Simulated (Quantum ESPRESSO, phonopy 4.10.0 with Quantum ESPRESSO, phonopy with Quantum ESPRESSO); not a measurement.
**MoS2, 3 layers: zone-centre modes from displaced atoms**

Is this structure of MoS2, 3 layers stable at the zone centre?

Main program and level: Quantum ESPRESSO 7.5; DFT PBEsol+D3, plane waves, GBRV ultrasoft pseudopotentials (first level).

## 1. Set-up

The cell holds 9 atoms: 3 Mo and 6 S. Cell: a = 3.160 Å, b = 3.160 Å, c = 30.440 Å, α = 90.0°, β = 90.0°, γ = 120.0°. Vacuum lies along c.

## 2. The level's own cell, Quantum ESPRESSO PBEsol+D3

A level has its own equilibrium cell, which is sought here; levels that aren't relaxed below take the first one's cell. Plane waves with GBRV ultrasoft potentials: the basis doesn't move with the atoms and converges with the cutoff.

relax.py reads:

```python
import os
import numpy as np
from ase.io import read, write
from ase.calculators.espresso import Espresso, EspressoProfile
from ase.constraints import FixSymmetry
from ase.optimize import BFGS
from ase.filters import FrechetCellFilter

def calculator(label):
    return Espresso(profile=EspressoProfile(command='mpirun -n 16 pw.x -nk 16', pseudo_dir=os.path.abspath('pseudo')), directory=label,
                    pseudopotentials={'Mo': 'Mo.upf', 'S': 'S.upf'}, kpts=(9, 9, 1),
                    input_data=dict(ecutwfc=54.0, ecutrho=324.0, occupations='smearing', smearing='gaussian', degauss=0.002, conv_thr=1e-10,
                                    mixing_beta=0.7, electron_maxstep=200, tprnfor=True, tstress=True, vdw_corr='dft-d3', dftd3_version=3))

atoms = read('POSCAR')
atoms.set_constraint(FixSymmetry(atoms, symprec=1e-3))
atoms.calc = calculator('relax')
opt = BFGS(FrechetCellFilter(atoms, mask=[1, 1, 0, 0, 0, 1]), trajectory='relax.traj')
if not opt.run(fmax=0.002, steps=80):
    raise RuntimeError('relaxation not converged')
print('cell', atoms.cell.cellpar().round(4), 'volume per atom', round(atoms.get_volume() / len(atoms), 4))
```

POSCAR reads:

```
Mo S 
 1.0000000000000000
     1.5800000000000001   -2.7366402759588260    0.0000000000000000
     1.5800000000000001    2.7366402759588260    0.0000000000000000
     0.0000000000000000    0.0000000000000000   30.4400000000000013
 Mo  S  
   3   6
Direct
  0.3333333333333332  0.6666666666666665  0.2979632063074902
  0.6666666666666665  0.3333333333333333  0.5000000000000000
  0.3333333333333332  0.6666666666666665  0.7020367936925099
  0.6666666666666665  0.3333333333333333  0.3495400788436268
  0.6666666666666665  0.3333333333333333  0.2463863337713535
  0.3333333333333332  0.6666666666666665  0.5515768725361366
  0.3333333333333332  0.6666666666666665  0.4484231274638634
  0.6666666666666665  0.3333333333333333  0.7536136662286466
  0.6666666666666665  0.3333333333333333  0.6504599211563732
```

Command:

```bash
$ python relax.py
```

What it wrote:

```text
[banners, grids, parts of the stress and lines that vanish by symmetry left out]
[clock times left out]
Step          Energy          fmax
BFGS:    0    -7657.741227        0.460509
BFGS:    1    -7657.757599        0.397865
BFGS:    2    -7657.779721        0.191378
BFGS:    3    -7657.781399        0.180027
[...]
BFGS:   16    -7657.800226        0.002717
BFGS:   17    -7657.800227        0.000323
cell [  3.128   3.128  30.44   90.     90.    120.   ] volume per atom 28.6591
```

It took 9.3 min on 16 MPI ranks of Arm Neoverse V2, shared host.

Relaxation path:

| step | energy less that of the first step (eV) | largest force (eV/Å) | volume (Å³) |
| --- | --- | --- | --- |
| 1 | 0.0000 | 0.4049 | 263.24 |
| 2 | -0.0164 | 0.2860 | 262.85 |
| 3 | -0.0385 | 0.1079 | 261.49 |
| 4 | -0.0402 | 0.1061 | 261.28 |
| 5 | -0.0543 | 0.0262 | 257.67 |
| 6 | -0.0544 | 0.0180 | 257.69 |
| 7 | -0.0544 | 0.0330 | 257.71 |
| 8 | -0.0545 | 0.0504 | 257.72 |
| 9 | -0.0548 | 0.0816 | 257.75 |
| 10 | -0.0552 | 0.1132 | 257.78 |
| 11 | -0.0561 | 0.1260 | 257.83 |
| 12 | -0.0572 | 0.1005 | 257.87 |
| 13 | -0.0583 | 0.0894 | 257.91 |
| 14 | -0.0588 | 0.0479 | 257.91 |
| 15 | -0.0589 | 0.0280 | 257.92 |
| 16 | -0.0590 | 0.0137 | 257.92 |
| 17 | -0.0590 | 0.0027 | 257.93 |
| 18 | -0.0590 | 0.0003 | 257.93 |

```
cell as run  before  after  change
      a (Å)   3.160  3.128  -1.0 %
      b (Å)   3.160  3.128  -1.0 %
```

The atoms that moved most (Å, along periodic axes as changes of fractional coordinates times the final cell, across vacuum about the mean position):

```
atom     dx     dy      dz  length
  S8  0.000  0.000  -0.122   0.122
  S5  0.000  0.000   0.122   0.122
 Mo1  0.000  0.000   0.112   0.112
 Mo3  0.000  0.000  -0.112   0.112
  S4  0.000  0.000   0.101   0.101
  S9  0.000  0.000  -0.101   0.101
  S7  0.000  0.000   0.011   0.011
  S6  0.000  0.000  -0.011   0.011
```

The relaxed structure:

```
CELL_PARAMETERS angstrom
1.56399 -2.70891 0.00000
1.56399 2.70891 0.00000
0.00000 0.00000 30.44000
ATOMIC_POSITIONS crystal
Mo 0.33333 0.66667 0.30163
Mo 0.66667 0.33333 0.50000
Mo 0.33333 0.66667 0.69837
S 0.66667 0.33333 0.35287
S 0.66667 0.33333 0.25040
S 0.33333 0.66667 0.55123
S 0.33333 0.66667 0.44877
S 0.66667 0.33333 0.74960
S 0.66667 0.33333 0.64713
```

Worked out from the results:

* area per atom: 0.941 Å²

The cutoff is raised for this step, since the stress converges more slowly than the forces and a low one would shrink the cell.

## 3. Forces on displaced atoms, Quantum ESPRESSO PBEsol+D3 (own cell)

At the zone centre all cells move alike, so single atoms of the unit cell are moved, by 0.02 Å along the few directions that symmetry leaves unlike. In this tall cell the chosen directions point almost along c, so the in-plane shifts are only some thousandths of an Å and the in-plane and shear modes carry more noise.

forces.py reads:

```python
import os
import numpy as np
from ase.io import read, write
from ase.calculators.espresso import Espresso, EspressoProfile
from glob import glob

def calculator(label):
    return Espresso(profile=EspressoProfile(command='mpirun -n 16 pw.x -nk 16', pseudo_dir=os.path.abspath('pseudo')), directory=label,
                    pseudopotentials={'Mo': 'Mo.upf', 'S': 'S.upf'}, kpts=(9, 9, 1),
                    input_data=dict(ecutwfc=40.0, ecutrho=240.0, occupations='smearing', smearing='gaussian', degauss=0.002, conv_thr=1e-10,
                                    mixing_beta=0.7, electron_maxstep=200, tprnfor=True, tstress=False, vdw_corr='dft-d3', dftd3_version=3))

forces = []
for name in sorted(glob('POSCAR-*')):
    atoms = read(name, format='vasp')
    atoms.calc = calculator(name.replace('POSCAR', 'disp'))
    forces.append(atoms.get_forces())
    print(name, 'energy', round(atoms.get_potential_energy(), 6), 'eV  largest force', round(float(abs(forces[-1]).max()), 5), 'eV/A', flush=True)
np.save('forces.npy', np.array(forces))
```

POSCAR reads:

```
Mo S 
 1.0000000000000000
     1.5639924001583134   -2.7089142997257936    0.0000000000000000
     1.5639924001583134    2.7089142997257936    0.0000000000000000
     0.0000000000000000    0.0000000000000000   30.4400000000000013
 Mo  S  
   3   6
Direct
  0.3333333333333333  0.6666666666666666  0.3016348000000000
  0.6666666666666666  0.3333333333333333  0.5000000000000000
  0.3333333333333333  0.6666666666666666  0.6983652000000000
  0.6666666666666666  0.3333333333333333  0.3528717000000001
  0.6666666666666666  0.3333333333333333  0.2503976000000000
  0.3333333333333333  0.6666666666666666  0.5512262000000000
  0.3333333333333333  0.6666666666666666  0.4487738000000000
  0.6666666666666666  0.3333333333333333  0.7496024000000000
  0.6666666666666666  0.3333333333333333  0.6471283000000000
```

displace.py reads:

```python
import phonopy
from phonopy.interface.calculator import read_crystal_structure, write_supercells_with_displacements

cell, info = read_crystal_structure('POSCAR', interface_mode='vasp')
ph = phonopy.Phonopy(cell, supercell_matrix=[1, 1, 1], primitive_matrix='P')
ph.generate_displacements(distance=0.02)
write_supercells_with_displacements('vasp', ph.supercell, ph.supercells_with_displacements)
ph.save('phonopy_disp.yaml')
print(len(ph.supercells_with_displacements), 'displaced supercells of', len(ph.supercell), 'atoms')
```

Command:

```bash
$ python displace.py
$ python forces.py
```

What it wrote:

```text
[banners, grids, parts of the stress and lines that vanish by symmetry left out]
POSCAR-001 energy -7657.751038 eV  largest force 0.63547 eV/A
POSCAR-002 energy -7657.751155 eV  largest force 0.63062 eV/A
[...]
POSCAR-008 energy -7657.753914 eV  largest force 0.34874 eV/A
POSCAR-009 energy -7657.753832 eV  largest force 0.36338 eV/A
```

It took 7.2 min on 16 MPI ranks; 1.9 h of CPU time.

The largest force components lie between 0.35 and 0.64 eV/Å. The forces are taken at 40 Ry, well under the cutoff of the relaxation, so they carry a larger basis error.

## 4. Force constants by phonopy, Quantum ESPRESSO PBEsol+D3 (own cell)

Forces over shifts give the constants, symmetry fills in the rest, and the drift of the forces is removed so that the acoustic modes vanish at Γ.

phonons.py reads:

```python
import numpy as np
import phonopy

ph = phonopy.load('phonopy_disp.yaml', produce_fc=False, is_nac=False)
f = np.load('forces.npy')
ph.forces = f - f.mean(axis=1, keepdims=True)
ph.produce_force_constants()
ph.symmetrize_force_constants()
ph.run_qpoints([[0, 0, 0]])
print('THz', np.round(ph.qpoints.frequencies[0], 3))
ph.set_irreps([0, 0, 0], degeneracy_tolerance=0.05)
ph.show_irreps()
```

Command:

```bash
$ python phonons.py
```

What it wrote:

```text
THz [-0.     0.     0.     0.647  0.647  0.847  1.029  1.029  1.453  8.616
  8.616  8.642  8.642  8.674  8.674 11.648 11.648 11.673 11.673 11.679
 11.679 12.193 12.246 12.323 14.175 14.229 14.24 ]

-------------------------------
  Irreducible representations
-------------------------------
q-point: [0. 0. 0.]
Point group: -6m2
Point group at q-point: -6m2

Original rotation matrices:

     1         2         3         4         5         6
 --------  --------  --------  --------  --------  --------
  1  0  0  -1  1  0   0 -1  0   1  0  0  -1  1  0   0 -1  0
  0  1  0  -1  0  0   1 -1  0   0  1  0  -1  0  0   1 -1  0
  0  0  1   0  0 -1   0  0  1   0  0 -1   0  0  1   0  0 -1

     7         8         9        10        11        12
 --------  --------  --------  --------  --------  --------
  0 -1  0   1  0  0  -1  1  0   0 -1  0   1  0  0  -1  1  0
 -1  0  0   1 -1  0   0  1  0  -1  0  0   1 -1  0   0  1  0
  0  0 -1   0  0  1   0  0 -1   0  0  1   0  0 -1   0  0  1

Transformation matrix:

 1.000  0.000  0.000
 0.000  1.000  0.000
 0.000  0.000  1.000

Rotation matrices after transformation matrix:

     E        S3        C3        sgh       C3        S3
 --------  --------  --------  --------  --------  --------
  1  0  0  -1  1  0   0 -1  0   1  0  0  -1  1  0   0 -1  0
  0  1  0  -1  0  0   1 -1  0   0  1  0  -1  0  0   1 -1  0
  0  0  1   0  0 -1   0  0  1   0  0 -1   0  0  1   0  0 -1

    C'2       sgv       C'2       sgv       C'2       sgv
 --------  --------  --------  --------  --------  --------
  0 -1  0   1  0  0  -1  1  0   0 -1  0   1  0  0  -1  1  0
 -1  0  0   1 -1  0   0  1  0  -1  0  0   1 -1  0   0  1  0
  0  0 -1   0  0  1   0  0 -1   0  0  1   0  0 -1   0  0  1

Character table:

  1 (   0.000): Not found. Try adjusting tolerance value in IRREPS.
    ( 3,   0.0) ( 2, 180.0) ( 0,   0.0) ( 1,   0.0) ( 0,   0.0) ( 2, 180.0)
    ( 1, 180.0) ( 1,   0.0) ( 1, 180.0) ( 1,   0.0) ( 1, 180.0) ( 1,   0.0)

  4 (   0.647): E''
    ( 2,   0.0) ( 1,   0.0) ( 1, 180.0) ( 2, 180.0) ( 1, 180.0) ( 1,   0.0)
    ( 0,   0.0) ( 0,   0.0) ( 0,   0.0) ( 0,   0.0) ( 0,   0.0) ( 0,   0.0)

  6 (   0.847): A1'
    ( 1,   0.0) ( 1,   0.0) ( 1,   0.0) ( 1,   0.0) ( 1,   0.0) ( 1,   0.0)
    ( 1,   0.0) ( 1,   0.0) ( 1,   0.0) ( 1,   0.0) ( 1,   0.0) ( 1,   0.0)

  7 (   1.029): E'
    ( 2,   0.0) ( 1, 180.0) ( 1, 180.0) ( 2,   0.0) ( 1, 180.0) ( 1, 180.0)
    ( 0,   0.0) ( 0,   0.0) ( 0,   0.0) ( 0,   0.0) ( 0,   0.0) ( 0,   0.0)

  9 (   1.453): A2''
    ( 1,   0.0) ( 1, 180.0) ( 1,   0.0) ( 1, 180.0) ( 1,   0.0) ( 1, 180.0)
    ( 1, 180.0) ( 1,   0.0) ( 1, 180.0) ( 1,   0.0) ( 1, 180.0) ( 1,   0.0)

 10 (   8.616): Not found. Try adjusting tolerance value in IRREPS.
    ( 6,   0.0) ( 1,   0.0) ( 3, 180.0) ( 2, 180.0) ( 3, 180.0) ( 1,   0.0)
    ( 0,   0.0) ( 0,   0.0) ( 0,   0.0) ( 0,   0.0) ( 0,   0.0) ( 0,   0.0)

 16 (  11.648): Not found. Try adjusting tolerance value in IRREPS.
    ( 6,   0.0) ( 1, 180.0) ( 3, 180.0) ( 2,   0.0) ( 3, 180.0) ( 1, 180.0)
    ( 0,   0.0) ( 0,   0.0) ( 0,   0.0) ( 0,   0.0) ( 0,   0.0) ( 0,   0.0)

 22 (  12.193): A1'
    ( 1,   0.0) ( 1,   0.0) ( 1,   0.0) ( 1,   0.0) ( 1,   0.0) ( 1,   0.0)
    ( 1,   0.0) ( 1,   0.0) ( 1,   0.0) ( 1,   0.0) ( 1,   0.0) ( 1,   0.0)

 23 (  12.246): A2''
    ( 1,   0.0) ( 1, 180.0) ( 1,   0.0) ( 1, 180.0) ( 1,   0.0) ( 1, 180.0)
    ( 1, 180.0) ( 1,   0.0) ( 1, 180.0) ( 1,   0.0) ( 1, 180.0) ( 1,   0.0)

 24 (  12.323): A1'
    ( 1,   0.0) ( 1,   0.0) ( 1,   0.0) ( 1,   0.0) ( 1,   0.0) ( 1,   0.0)
    ( 1,   0.0) ( 1,   0.0) ( 1,   0.0) ( 1,   0.0) ( 1,   0.0) ( 1,   0.0)

 25 (  14.175): A2''
    ( 1,   0.0) ( 1, 180.0) ( 1,   0.0) ( 1, 180.0) ( 1,   0.0) ( 1, 180.0)
    ( 1, 180.0) ( 1,   0.0) ( 1, 180.0) ( 1,   0.0) ( 1, 180.0) ( 1,   0.0)

 26 (  14.229): Not found. Try adjusting tolerance value in IRREPS.
    ( 2,   0.0) ( 0,   0.0) ( 2,   0.0) ( 0,   0.0) ( 2,   0.0) ( 0,   0.0)
    ( 0,   0.0) ( 2,   0.0) ( 0,   0.0) ( 2,   0.0) ( 0,   0.0) ( 2,   0.0)
```

Numbers from this step:

```yaml
highest_optical_zone_centre_mode_no_lo_to_term: 475.0 cm⁻¹
lowest_optical_zone_centre_mode: 21.58 cm⁻¹
```

No LO-TO term; unit eigenvectors of the mass-weighted matrix. Modes at Γ, with each element's share of the kinetic energy:

```
mode  frequency (cm⁻¹)  Mo %  S %
   1               0.0    60   40
   2               0.0    60   40
   3               0.0    60   40
   4              21.6    60   40
   5              21.6    60   40
   6              28.3    60   40
   7              34.3    60   40
   8              34.3    60   40
   9              48.5    61   39
  10             287.4     0  100
  11             287.4     0  100
  12             288.3     0  100
  13             288.3     0  100
  14             289.4     0  100
  15             289.4     0  100
  16             388.6    40   60
  17             388.6    40   60
  18             389.4    40   60
  19             389.4    40   60
  20             389.6    40   60
  21             389.6    40   60
  22             406.7     0  100
  23             408.5     0  100
  24             411.1     0  100
  25             472.8    40   60
  26             474.6    40   60
  27             475.0    39   61
```

Displacements in mode 4 (21.6 cm⁻¹), the largest set to 1:
```
Mo1 -0.99  0.19  0.00
Mo2  0.00  0.00  0.00
Mo3  0.99 -0.19  0.00
S4  -0.99  0.19  0.00
S5  -1.00  0.19  0.00
S6   0.01  0.00  0.00
S7  -0.01  0.00  0.00
S8   1.00 -0.19  0.00
S9   0.99 -0.19  0.00
```

Displacements in mode 16 (388.6 cm⁻¹), the largest set to 1:
```
Mo1  0.00 -0.02  0.00
Mo2  0.00  0.67  0.00
Mo3  0.00 -0.02  0.00
S4   0.00  0.03  0.00
S5   0.00  0.03  0.00
S6   0.00 -1.00  0.00
S7   0.00 -1.00  0.00
S8   0.00  0.03  0.00
S9   0.00  0.03  0.00
```

The lowest optical mode at Γ lies at 22 cm⁻¹. The 6 lowest optical modes, in which whole layers slide or breathe, lie at 22, 28, 34 and 48 cm⁻¹.

## 5. The level's own cell, Quantum ESPRESSO LDA

A level has its own equilibrium cell, which is sought here; levels that aren't relaxed below take the first one's cell. Plane waves with JTH PAW potentials: the basis doesn't move with the atoms and converges with the cutoff.

The potential files change with the level, under the same file names as before.

This step: DFT LDA, scalar-relativistic, plane waves, JTH PAW pseudopotentials (Quantum ESPRESSO 7.5).

relax.py: that of step 2 with these lines changed.

```diff
@@ -11,4 +11,4 @@
                     pseudopotentials={'Mo': 'Mo.upf', 'S': 'S.upf'}, kpts=(9, 9, 1),
-                    input_data=dict(ecutwfc=54.0, ecutrho=324.0, occupations='smearing', smearing='gaussian', degauss=0.002, conv_thr=1e-10,
-                                    mixing_beta=0.7, electron_maxstep=200, tprnfor=True, tstress=True, vdw_corr='dft-d3', dftd3_version=3))
+                    input_data=dict(ecutwfc=54.0, ecutrho=270.0, occupations='smearing', smearing='gaussian', degauss=0.002, conv_thr=1e-10,
+                                    mixing_beta=0.7, electron_maxstep=200, tprnfor=True, tstress=True))
```

POSCAR is that of step 3.

Command:

```bash
$ python relax.py
```

What it wrote:

```text
[banners, grids, parts of the stress and lines that vanish by symmetry left out]
[clock times left out]
Step          Energy          fmax
BFGS:    0   -19728.395907        0.193245
BFGS:    1   -19728.398208        0.125416
BFGS:    2   -19728.400459        0.037864
BFGS:    3   -19728.400513        0.035205
[...]
BFGS:    7   -19728.400832        0.007890
BFGS:    8   -19728.400837        0.001077
cell [  3.1217   3.1217  30.44    90.      90.     120.    ] volume per atom 28.5444
```

Wall time 3.2 min (16 MPI ranks).

Step by step:

```csv
step,energy less that of the first step (eV),largest force (eV/Å),volume (Å³)
1,0.0000,0.1932,257.93
2,-0.0023,0.1254,257.83
3,-0.0046,0.0247,257.56
4,-0.0046,0.0129,257.53
5,-0.0047,0.0329,257.34
6,-0.0048,0.0418,257.20
7,-0.0049,0.0265,256.95
8,-0.0049,0.0079,256.89
9,-0.0049,0.0011,256.90
```

```csv
cell as run,before,after,change
a (Å),3.128,3.122,-0.2 %
b (Å),3.128,3.122,-0.2 %
```

Final coordinates:

```xyz
9
Lattice="1.5609 -2.7035 0.0000 1.5609 2.7035 0.0000 0.0000 0.0000 30.4400" Properties=species:S:1:pos:R:3
Mo    1.5609    0.9012    9.1811
Mo    1.5609   -0.9012   15.2200
Mo    1.5609    0.9012   21.2589
S     1.5609   -0.9012   10.7358
S     1.5609   -0.9012    7.6293
S     1.5609    0.9012   16.7744
S     1.5609    0.9012   13.6656
S     1.5609   -0.9012   22.8107
S     1.5609   -0.9012   19.7042
```

Worked out from the results:

* area per atom: 0.938 Å²

The cutoff is raised for this step, since the stress converges more slowly than the forces and a low one would shrink the cell.

## 6. Displaced cells, Quantum ESPRESSO LDA (own cell)

In this tall cell the chosen directions point almost along c, so the in-plane shifts are only some thousandths of an Å and the in-plane and shear modes carry more noise.

forces.py: that of step 3 with these lines changed.

```diff
@@ -9,4 +9,4 @@
                     pseudopotentials={'Mo': 'Mo.upf', 'S': 'S.upf'}, kpts=(9, 9, 1),
-                    input_data=dict(ecutwfc=40.0, ecutrho=240.0, occupations='smearing', smearing='gaussian', degauss=0.002, conv_thr=1e-10,
-                                    mixing_beta=0.7, electron_maxstep=200, tprnfor=True, tstress=False, vdw_corr='dft-d3', dftd3_version=3))
+                    input_data=dict(ecutwfc=40.0, ecutrho=200.0, occupations='smearing', smearing='gaussian', degauss=0.002, conv_thr=1e-10,
+                                    mixing_beta=0.7, electron_maxstep=200, tprnfor=True, tstress=False))
```

POSCAR reads:

```
Mo S 
 1.0000000000000000
     1.5608606107582170   -2.7034898813662211    0.0000000000000000
     1.5608606107582170    2.7034898813662211    0.0000000000000000
     0.0000000000000000    0.0000000000000000   30.4400000000000013
 Mo  S  
   3   6
Direct
  0.3333333333333331  0.6666666666666665  0.3016124000000001
  0.6666666666666666  0.3333333333333334  0.5000000000000000
  0.3333333333333331  0.6666666666666665  0.6983876000000000
  0.6666666666666666  0.3333333333333334  0.3526884000000000
  0.6666666666666666  0.3333333333333334  0.2506345000000000
  0.3333333333333331  0.6666666666666665  0.5510652000000001
  0.3333333333333331  0.6666666666666665  0.4489348000000001
  0.6666666666666666  0.3333333333333334  0.7493655000000000
  0.6666666666666666  0.3333333333333334  0.6473116000000001
```

displace.py is that of step 3.

Command:

```bash
$ python displace.py
$ python forces.py
```

What it wrote:

```text
[banners, grids, parts of the stress and lines that vanish by symmetry left out]
POSCAR-001 energy -19728.361481 eV  largest force 0.63787 eV/A
POSCAR-002 energy -19728.361473 eV  largest force 0.63825 eV/A
[...]
POSCAR-008 energy -19728.364395 eV  largest force 0.34714 eV/A
POSCAR-009 energy -19728.364179 eV  largest force 0.36924 eV/A
```

Elapsed: 6.3 min, on 16 MPI ranks; 1.7 h of CPU time.

The largest force components lie between 0.35 and 0.64 eV/Å. The forces are taken at 40 Ry, well under the cutoff of the relaxation, so they carry a larger basis error.

(Continued in part 2 of 2.)

[Host names and launcher messages were left out of these logs when they were recorded.]

[Logs are printed without paths, hosts, clocks, repeated set-up lines and the standing remarks that a program may print on its own settings, such as how far it seeks lower states.]

[Hosts, paths, dates, database ids (printed as entryN), source tags and the programs' standing remarks are cut or masked in the printed files.]
